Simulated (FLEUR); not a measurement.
## Magnetic state of 1 ML V on Os(0001), fcc site, 1 substrate layers from several starts

Does 1 ML V on Os(0001), fcc site, 1 substrate layers prefer parallel or opposed moments?

Main program and level: FLEUR MaX-R8.1; PBE; all-electron FLAPW film, Dirac cores, scalar-relativistic bands.

This is a report of a sequence of runs, with most program output left out.

### 1. Starting point

The cell holds 2 atoms: 1 Os and 1 V. Cell: a = 2.734 Å, b = 2.734 Å, c = 16.199 Å, α = 90.0°, β = 90.0°, γ = 120.0°. Pseudomorphic film on a typed substrate lattice, hard-sphere layer spacings, unrelaxed. Vacuum lies along c.

Coordinates:

```xyz
2
Lattice="2.7341 0.0000 0.0000 -1.3671 2.3678 0.0000 0.0000 0.0000 16.1992" Properties=species:S:1:pos:R:3
Os    0.0000    0.0000    7.0000
V     1.3671    0.7893    9.1992
```

### 2. Start 1: ferro ++

The parallel start comes first: it shows whether parallel moments hold.

inpgen writes inp.xml from crystal.txt; cutoffs, mixing, functional, smearing and local orbitals are then set in the file. The k list default-1 (kpts.xml, not shown) is a Γ-centred 12×12×1 mesh; where the ranks do not divide the number of points, some are split in two of half the weight. The seed on Os dies away in this run, so the pattern is judged on the other seeded atoms.

inp.xml reads:

```
<?xml version="1.0" encoding="UTF-8" standalone="no"?>
<fleurInput fleurInputVersion="0.39">
   <comment>
      VOs
   </comment>
   <calculationSetup>
      <cutoffs Kmax="3.6" Gmax="10.8" GmaxXC="10.8" numbands="0"/>
      <scfLoop itmax="120" minDistance="0.00002" maxIterBroyd="15" imix="Anderson" alpha="0.03" precondParam="0.0" spinf="2.0" sdNocoIR="T"/>
      <coreElectrons ctail="T" frcor="F" kcrel="0" coretail_lmax="0"/>
      <xcFunctional name="pbe" relativisticCorrections="F"/>
      <magnetism jspins="2"/>
      <soc l_soc="F" theta="0.0" phi="0.0" spav="F"/>
      <expertModes spex="0" secvar="F"/>
      <geometryOptimization l_f="F" forcealpha="1.0" forcemix="BFGS" epsdisp="0.00001" epsforce="0.00001"/>
      <ldaU l_linMix="F" mixParam="0.05" spinf="1.0"/>
   </calculationSetup>
   <cell>
      <bzIntegration valenceElectrons="27.0" mode="hist" fermiSmearingEnergy="0.00293995">
         <kPointListSelection listName="default-1"/>
         <xi:include xmlns:xi="http://www.w3.org/2001/XInclude" href="kpts.xml"> </xi:include>
      </bzIntegration>
      <xi:include xmlns:xi="http://www.w3.org/2001/XInclude" href="sym.xml"> </xi:include>
      <filmLattice scale="1.0" dVac="9.82" dTilda="12.32">
         <bravaisMatrixFilm>
            <row-1>    5.1667001356448914     0.0000000143052268</row-1>
            <row-2>   -2.5833500802096001     4.4744935640505812</row-2>
         </bravaisMatrixFilm>
         <vacuumEnergyParameters vacuum="1" spinUp="-.25" spinDown="-.25"/>
         <vacuumEnergyParameters vacuum="2" spinUp="-.25" spinDown="-.25"/>
      </filmLattice>
   </cell>
   <atomSpecies>
      <species name="Osmium (Os1.000" element="Os" atomicNumber="76">
         <mtSphere radius="2.43" gridPoints="803" logIncrement="0.017"/>
         <atomicCutoffs lmax="10" lnonsphr="8"/>
         <electronConfig flipSpins="F">
            <coreConfig>(1s1/2) (2s1/2) (2p1/2) (2p3/2) (3s1/2) (3p1/2) (3p3/2) (4s1/2) (3d3/2) (3d5/2) (4p1/2) (4p3/2) (5s1/2) (4d3/2) (4d5/2) (4f5/2) (4f7/2)</coreConfig>
            <valenceConfig>(5p1/2) (5p3/2) (6s1/2) (5d3/2) (5d5/2)</valenceConfig>
            <stateOccupation state="(5d3/2)" spinUp="1.2" spinDown="1.2"/>
            <stateOccupation state="(5d5/2)" spinUp="2.3" spinDown="1.3"/>
         </electronConfig>
         <energyParameters s="6" p="6" d="5" f="5"/>
         <lo type="SCLO" l="1" n="5" eDeriv="0"/>
      </species>
      <species name="Vanadium (1.501" element="V" atomicNumber="23">
         <mtSphere radius="2.43" gridPoints="803" logIncrement="0.015"/>
         <atomicCutoffs lmax="10" lnonsphr="8"/>
         <electronConfig flipSpins="F">
            <coreConfig>(1s1/2) (2s1/2) (2p1/2) (2p3/2)</coreConfig>
            <valenceConfig>(3s1/2) (3p1/2) (3p3/2) (4s1/2) (3d3/2) (3d5/2)</valenceConfig>
            <stateOccupation state="(3d3/2)" spinUp="0.6" spinDown="0.6"/>
            <stateOccupation state="(3d5/2)" spinUp="1.6505" spinDown="0.1495"/>
         </electronConfig>
         <energyParameters s="4" p="4" d="3" f="4"/>
         <lo type="SCLO" l="0" n="3" eDeriv="0"/>
         <lo type="SCLO" l="1" n="3" eDeriv="0"/>
      </species>
   </atomSpecies>
   <atomGroups>
      <atomGroup species="Osmium (Os1.000">
         <filmPos label="                   1">.0000000000 .0000000000 -2.0779117196</filmPos>
         <force calculate="T" relaxXYZ="TTT"/>
      </atomGroup>
      <atomGroup species="Vanadium (1.501">
         <filmPos label="                   2">-1.000/3.000 1.000/3.000 2.0779117196</filmPos>
         <force calculate="T" relaxXYZ="TTT"/>
      </atomGroup>
   </atomGroups>
   <output dos="F" band="F" slice="F">
      <bandDOS minEnergy="-.5*Htr" maxEnergy="0.5*Htr" sigma="0.015" storeEVData="T"/>
      <plotting iplot="0" polar="F">
         <plot TwoD="T" vec1="  1.0  0.0  0.0" vec2="  0.0  1.0  0.0" vec3="  0.0  0.0  1.0" zero="  0.0  0.0 -0.5" file="plot"/>
      </plotting>
      <moessbauerParams electricFieldGradient="F" isomerShift="F" coreHyperfine="F" valenceHyperfine="F"/>
   </output>
</fleurInput>
```

crystal.txt reads:

```
VOs
&input film=T cartesian=F /
2.73409996739  0.00000000757  0.00000000000
-1.36704999025  2.36780002446  0.00000000000
0.00000000000  0.00000000000  1.00000000000
1.8897261246
1.0 1.0 1.0

2
76 0.00000000000  0.00000000000  -2.07791171965 : 1.000
23 0.66666666667  0.33333333333  2.07791171965 : 1.501

&kpt div1=12 div2=12 div3=1 gamma=T /
```

On the command line:

```
OMP_NUM_THREADS=1 inpgen -f crystal.txt > inpgen.log  # inp.xml is then edited as shown
OMP_NUM_THREADS=1 mpirun -n 4 fleur_MPI > fleur.log
```

Run time: 39 s. Hardware: 4 MPI ranks of Intel Xeon 6975P-C (Granite Rapids), shared host; peak memory 0.37 GiB; 2.6 min of CPU time.

Read from the output:

- free energy: -496096.8846 eV
- program's band gap on this mesh (in a metal only a level spacing): 0.02988 eV
- magnetization: 1.383 μB
- final state: ferromagnetic
- largest moment: 1.095 μB

After 46 cycles the largest moment stands at 1.09 μB.

### 3. Run 2 (antiferro q=(0,1/2,0) +-+-)

Another pattern of signs weighs the neighbour shells otherwise.

This order needs a doubled cell of 4 atoms. The mesh is halved along the doubled vector, so that both cells sample the same points. The k list default-1 (kpts.xml, not shown) is a Γ-centred 12×6×1 mesh.

Edit inp.xml of step 2 so:

```diff
@@ -17,3 +17,3 @@
    <cell>
-      <bzIntegration valenceElectrons="27.0" mode="hist" fermiSmearingEnergy="0.00293995">
+      <bzIntegration valenceElectrons="54.0" mode="hist" fermiSmearingEnergy="0.00293995">
          <kPointListSelection listName="default-1"/>
@@ -24,4 +24,4 @@
          <bravaisMatrixFilm>
-            <row-1>    5.1667001356448914     0.0000000143052268</row-1>
-            <row-2>   -2.5833500802096001     4.4744935640505812</row-2>
+            <row-1>    5.1667001972688604     0.0000000000000000</row-1>
+            <row-2>   -5.1667001972688604     8.9489870356557599</row-2>
          </bravaisMatrixFilm>
@@ -44,2 +44,14 @@
       </species>
+      <species name="Osmium (Os-1.000" element="Os" atomicNumber="76">
+         <mtSphere radius="2.43" gridPoints="803" logIncrement="0.017"/>
+         <atomicCutoffs lmax="10" lnonsphr="8"/>
+         <electronConfig flipSpins="F">
+            <coreConfig>(1s1/2) (2s1/2) (2p1/2) (2p3/2) (3s1/2) (3p1/2) (3p3/2) (4s1/2) (3d3/2) (3d5/2) (4p1/2) (4p3/2) (5s1/2) (4d3/2) (4d5/2) (4f5/2) (4f7/2)</coreConfig>
+            <valenceConfig>(5p1/2) (5p3/2) (6s1/2) (5d3/2) (5d5/2)</valenceConfig>
+            <stateOccupation state="(5d3/2)" spinUp="1.2" spinDown="1.2"/>
+            <stateOccupation state="(5d5/2)" spinUp="1.3" spinDown="2.3"/>
+         </electronConfig>
+         <energyParameters s="6" p="6" d="5" f="5"/>
+         <lo type="SCLO" l="1" n="5" eDeriv="0"/>
+      </species>
       <species name="Vanadium (1.501" element="V" atomicNumber="23">
@@ -57,2 +69,15 @@
       </species>
+      <species name="Vanadium (-1.501" element="V" atomicNumber="23">
+         <mtSphere radius="2.43" gridPoints="803" logIncrement="0.015"/>
+         <atomicCutoffs lmax="10" lnonsphr="8"/>
+         <electronConfig flipSpins="F">
+            <coreConfig>(1s1/2) (2s1/2) (2p1/2) (2p3/2)</coreConfig>
+            <valenceConfig>(3s1/2) (3p1/2) (3p3/2) (4s1/2) (3d3/2) (3d5/2)</valenceConfig>
+            <stateOccupation state="(3d3/2)" spinUp="0.6" spinDown="0.6"/>
+            <stateOccupation state="(3d5/2)" spinUp="0.1495" spinDown="1.6505"/>
+         </electronConfig>
+         <energyParameters s="4" p="4" d="3" f="4"/>
+         <lo type="SCLO" l="0" n="3" eDeriv="0"/>
+         <lo type="SCLO" l="1" n="3" eDeriv="0"/>
+      </species>
    </atomSpecies>
@@ -63,4 +88,12 @@
       </atomGroup>
+      <atomGroup species="Osmium (Os-1.000">
+         <filmPos label="                   2">.0000000000 1.000/2.000 -2.0779117196</filmPos>
+         <force calculate="T" relaxXYZ="TTT"/>
+      </atomGroup>
       <atomGroup species="Vanadium (1.501">
-         <filmPos label="                   2">-1.000/3.000 1.000/3.000 2.0779117196</filmPos>
+         <filmPos label="                   3">-1.000/3.000 1.000/6.000 2.0779117196</filmPos>
+         <force calculate="T" relaxXYZ="TTT"/>
+      </atomGroup>
+      <atomGroup species="Vanadium (-1.501">
+         <filmPos label="                   4">-1.000/3.000 -1.000/3.000 2.0779117196</filmPos>
          <force calculate="T" relaxXYZ="TTT"/>
```

crystal.txt reads:

```
VOs
&input film=T cartesian=F /
2.73410000000  0.00000000000  0.00000000000
-2.73410000000  4.73560000000  0.00000000000
0.00000000000  0.00000000000  1.00000000000
1.8897261246
1.0 1.0 1.0

4
76 0.00000000000  0.00000000000  -2.07791171965 : 1.000
76 0.00000000000  0.50000000000  -2.07791171965 : -1.000
23 0.66666650000  0.16666650000  2.07791171965 : 1.501
23 0.66666650000  0.66666650000  2.07791171965 : -1.501

&kpt div1=12 div2=6 div3=1 gamma=T /
```

Elapsed: 5.5 min, on 4 MPI ranks; peak memory 1.4 GiB.

The run was cut off at its time limit.

After 67 cycles the density distance stands at 7.6e-5 me/bohr³, falling at every cycle, but slowly.

### 4. Run 3 (antiferro q=(0,1/2,0) +--+)

An opposed order shows whether neighbours prefer unlike signs.

This order needs a doubled cell of 4 atoms. The mesh is halved along the doubled vector, so that both cells sample the same points.

Edit inp.xml of step 3 so:

```diff
@@ -56,2 +56,15 @@
       </species>
+      <species name="Vanadium (-1.501" element="V" atomicNumber="23">
+         <mtSphere radius="2.43" gridPoints="803" logIncrement="0.015"/>
+         <atomicCutoffs lmax="10" lnonsphr="8"/>
+         <electronConfig flipSpins="F">
+            <coreConfig>(1s1/2) (2s1/2) (2p1/2) (2p3/2)</coreConfig>
+            <valenceConfig>(3s1/2) (3p1/2) (3p3/2) (4s1/2) (3d3/2) (3d5/2)</valenceConfig>
+            <stateOccupation state="(3d3/2)" spinUp="0.6" spinDown="0.6"/>
+            <stateOccupation state="(3d5/2)" spinUp="0.1495" spinDown="1.6505"/>
+         </electronConfig>
+         <energyParameters s="4" p="4" d="3" f="4"/>
+         <lo type="SCLO" l="0" n="3" eDeriv="0"/>
+         <lo type="SCLO" l="1" n="3" eDeriv="0"/>
+      </species>
       <species name="Vanadium (1.501" element="V" atomicNumber="23">
@@ -64,15 +77,2 @@
             <stateOccupation state="(3d5/2)" spinUp="1.6505" spinDown="0.1495"/>
-         </electronConfig>
-         <energyParameters s="4" p="4" d="3" f="4"/>
-         <lo type="SCLO" l="0" n="3" eDeriv="0"/>
-         <lo type="SCLO" l="1" n="3" eDeriv="0"/>
-      </species>
-      <species name="Vanadium (-1.501" element="V" atomicNumber="23">
-         <mtSphere radius="2.43" gridPoints="803" logIncrement="0.015"/>
-         <atomicCutoffs lmax="10" lnonsphr="8"/>
-         <electronConfig flipSpins="F">
-            <coreConfig>(1s1/2) (2s1/2) (2p1/2) (2p3/2)</coreConfig>
-            <valenceConfig>(3s1/2) (3p1/2) (3p3/2) (4s1/2) (3d3/2) (3d5/2)</valenceConfig>
-            <stateOccupation state="(3d3/2)" spinUp="0.6" spinDown="0.6"/>
-            <stateOccupation state="(3d5/2)" spinUp="0.1495" spinDown="1.6505"/>
          </electronConfig>
@@ -92,3 +92,3 @@
       </atomGroup>
-      <atomGroup species="Vanadium (1.501">
+      <atomGroup species="Vanadium (-1.501">
          <filmPos label="                   3">-1.000/3.000 1.000/6.000 2.0779117196</filmPos>
@@ -96,3 +96,3 @@
       </atomGroup>
-      <atomGroup species="Vanadium (-1.501">
+      <atomGroup species="Vanadium (1.501">
          <filmPos label="                   4">-1.000/3.000 -1.000/3.000 2.0779117196</filmPos>
```

Edit crystal.txt of step 3 so:

```diff
@@ -11,4 +11,4 @@
 76 0.00000000000  0.50000000000  -2.07791171965 : -1.000
-23 0.66666650000  0.16666650000  2.07791171965 : 1.501
-23 0.66666650000  0.66666650000  2.07791171965 : -1.501
+23 0.66666650000  0.16666650000  2.07791171965 : -1.501
+23 0.66666650000  0.66666650000  2.07791171965 : 1.501
```

It took 6 min on 4 MPI ranks; peak memory 1.4 GiB.

The run was cut off at its time limit.

After 72 cycles the density distance stands at 8.3e-5 me/bohr³, above the threshold of 2e-05.

### 5. Start 4: ferri +-

The k list default-1 (kpts.xml, not shown) is a Γ-centred 12×12×1 mesh. The seed on Os dies away in this run, so the pattern is judged on the other seeded atoms.

Edit inp.xml of step 4 so:

```diff
@@ -17,3 +17,3 @@
    <cell>
-      <bzIntegration valenceElectrons="54.0" mode="hist" fermiSmearingEnergy="0.00293995">
+      <bzIntegration valenceElectrons="27.0" mode="hist" fermiSmearingEnergy="0.00293995">
          <kPointListSelection listName="default-1"/>
@@ -24,4 +24,4 @@
          <bravaisMatrixFilm>
-            <row-1>    5.1667001972688604     0.0000000000000000</row-1>
-            <row-2>   -5.1667001972688604     8.9489870356557599</row-2>
+            <row-1>    5.1667001356448914     0.0000000143052268</row-1>
+            <row-2>   -2.5833500802096001     4.4744935640505812</row-2>
          </bravaisMatrixFilm>
@@ -44,14 +44,2 @@
       </species>
-      <species name="Osmium (Os-1.000" element="Os" atomicNumber="76">
-         <mtSphere radius="2.43" gridPoints="803" logIncrement="0.017"/>
-         <atomicCutoffs lmax="10" lnonsphr="8"/>
-         <electronConfig flipSpins="F">
-            <coreConfig>(1s1/2) (2s1/2) (2p1/2) (2p3/2) (3s1/2) (3p1/2) (3p3/2) (4s1/2) (3d3/2) (3d5/2) (4p1/2) (4p3/2) (5s1/2) (4d3/2) (4d5/2) (4f5/2) (4f7/2)</coreConfig>
-            <valenceConfig>(5p1/2) (5p3/2) (6s1/2) (5d3/2) (5d5/2)</valenceConfig>
-            <stateOccupation state="(5d3/2)" spinUp="1.2" spinDown="1.2"/>
-            <stateOccupation state="(5d5/2)" spinUp="1.3" spinDown="2.3"/>
-         </electronConfig>
-         <energyParameters s="6" p="6" d="5" f="5"/>
-         <lo type="SCLO" l="1" n="5" eDeriv="0"/>
-      </species>
       <species name="Vanadium (-1.501" element="V" atomicNumber="23">
@@ -69,15 +57,2 @@
       </species>
-      <species name="Vanadium (1.501" element="V" atomicNumber="23">
-         <mtSphere radius="2.43" gridPoints="803" logIncrement="0.015"/>
-         <atomicCutoffs lmax="10" lnonsphr="8"/>
-         <electronConfig flipSpins="F">
-            <coreConfig>(1s1/2) (2s1/2) (2p1/2) (2p3/2)</coreConfig>
-            <valenceConfig>(3s1/2) (3p1/2) (3p3/2) (4s1/2) (3d3/2) (3d5/2)</valenceConfig>
-            <stateOccupation state="(3d3/2)" spinUp="0.6" spinDown="0.6"/>
-            <stateOccupation state="(3d5/2)" spinUp="1.6505" spinDown="0.1495"/>
-         </electronConfig>
-         <energyParameters s="4" p="4" d="3" f="4"/>
-         <lo type="SCLO" l="0" n="3" eDeriv="0"/>
-         <lo type="SCLO" l="1" n="3" eDeriv="0"/>
-      </species>
    </atomSpecies>
@@ -88,12 +63,4 @@
       </atomGroup>
-      <atomGroup species="Osmium (Os-1.000">
-         <filmPos label="                   2">.0000000000 1.000/2.000 -2.0779117196</filmPos>
-         <force calculate="T" relaxXYZ="TTT"/>
-      </atomGroup>
       <atomGroup species="Vanadium (-1.501">
-         <filmPos label="                   3">-1.000/3.000 1.000/6.000 2.0779117196</filmPos>
-         <force calculate="T" relaxXYZ="TTT"/>
-      </atomGroup>
-      <atomGroup species="Vanadium (1.501">
-         <filmPos label="                   4">-1.000/3.000 -1.000/3.000 2.0779117196</filmPos>
+         <filmPos label="                   2">-1.000/3.000 1.000/3.000 2.0779117196</filmPos>
          <force calculate="T" relaxXYZ="TTT"/>
```

crystal.txt reads:

```
VOs
&input film=T cartesian=F /
2.73409996739  0.00000000757  0.00000000000
-1.36704999025  2.36780002446  0.00000000000
0.00000000000  0.00000000000  1.00000000000
1.8897261246
1.0 1.0 1.0

2
76 0.00000000000  0.00000000000  -2.07791171965 : 1.000
23 0.66666666667  0.33333333333  2.07791171965 : -1.501

&kpt div1=12 div2=12 div3=1 gamma=T /
```

The job ended after 37 s (4 MPI ranks; peak memory 0.37 GiB).

Read from the output:

* free energy: -496096.8846 eV
* program's band gap on this mesh (in a metal only a level spacing): 0.02988 eV
* magnetization: -1.383 μB
* final state: ferromagnetic
* largest moment: 1.095 μB

It lies level with the first start, and its largest moment is 1.09 μB against 1.09 μB.

### 6. Start 5: no spin polarisation

A spinless run gives the zero against which the gain from the moments is read.

Edit inp.xml of step 5 so:

```diff
@@ -10,3 +10,3 @@
       <xcFunctional name="pbe" relativisticCorrections="F"/>
-      <magnetism jspins="2"/>
+      <magnetism jspins="1"/>
       <soc l_soc="F" theta="0.0" phi="0.0" spav="F"/>
@@ -32,3 +32,3 @@
    <atomSpecies>
-      <species name="Osmium (Os1.000" element="Os" atomicNumber="76">
+      <species name="Osmium (Os)" element="Os" atomicNumber="76">
          <mtSphere radius="2.43" gridPoints="803" logIncrement="0.017"/>
@@ -38,4 +38,4 @@
             <valenceConfig>(5p1/2) (5p3/2) (6s1/2) (5d3/2) (5d5/2)</valenceConfig>
-            <stateOccupation state="(5d3/2)" spinUp="1.2" spinDown="1.2"/>
-            <stateOccupation state="(5d5/2)" spinUp="2.3" spinDown="1.3"/>
+            <stateOccupation state="(5d3/2)" spinUp="1.200000" spinDown="1.200000"/>
+            <stateOccupation state="(5d5/2)" spinUp="1.800000" spinDown="1.800000"/>
          </electronConfig>
@@ -44,3 +44,3 @@
       </species>
-      <species name="Vanadium (-1.501" element="V" atomicNumber="23">
+      <species name="Vanadium (V)" element="V" atomicNumber="23">
          <mtSphere radius="2.43" gridPoints="803" logIncrement="0.015"/>
@@ -50,4 +50,4 @@
             <valenceConfig>(3s1/2) (3p1/2) (3p3/2) (4s1/2) (3d3/2) (3d5/2)</valenceConfig>
-            <stateOccupation state="(3d3/2)" spinUp="0.6" spinDown="0.6"/>
-            <stateOccupation state="(3d5/2)" spinUp="0.1495" spinDown="1.6505"/>
+            <stateOccupation state="(3d3/2)" spinUp="0.600000" spinDown="0.600000"/>
+            <stateOccupation state="(3d5/2)" spinUp="0.900000" spinDown="0.900000"/>
          </electronConfig>
@@ -59,3 +59,3 @@
    <atomGroups>
-      <atomGroup species="Osmium (Os1.000">
+      <atomGroup species="Osmium (Os)">
          <filmPos label="                   1">.0000000000 .0000000000 -2.0779117196</filmPos>
@@ -63,3 +63,3 @@
       </atomGroup>
-      <atomGroup species="Vanadium (-1.501">
+      <atomGroup species="Vanadium (V)">
          <filmPos label="                   2">-1.000/3.000 1.000/3.000 2.0779117196</filmPos>
```

Edit crystal.txt of step 5 so:

```diff
@@ -9,4 +9,4 @@
 2
-76 0.00000000000  0.00000000000  -2.07791171965 : 1.000
-23 0.66666666667  0.33333333333  2.07791171965 : -1.501
+76 0.00000000000  0.00000000000  -2.07791171965
+23 0.66666666667  0.33333333333  2.07791171965
```

Wall time 16 s (4 MPI ranks); peak memory 0.29 GiB; 64 s of CPU time.

This step gave:

| Item | Value |
| --- | --- |
| free energy | -496096.8360 eV |
| program's band gap on this mesh (in a metal only a level spacing) | 0.01388 eV |
| final state | non-magnetic (no spin polarisation) |

It lies 24.3 meV a seeded atom over the first start.

### 7. Ranking

Free energies are divided by the number of seeded atoms, so that cells of unlike size compare. The count holds Os, whose seed died away. Wavevectors q in the names are fractions of the primitive cell's reciprocal vectors.

(Part 1 of 2 ends here.)

[Logs and program files are shortened in this print: banners, set-up blocks, solver, clock and traceback lines can be left out without a mark of their own.]

[Logs are printed without paths, hosts, clocks, repeated set-up lines and the standing remarks that a program may print on its own settings, such as how far it seeks lower states.]

[Hosts, paths, dates, database ids (printed as entryN), source tags and the programs' standing remarks are cut or masked in the printed files.]

[Where a cell is said to come from a database of computed structures, the database is the Materials Project.]
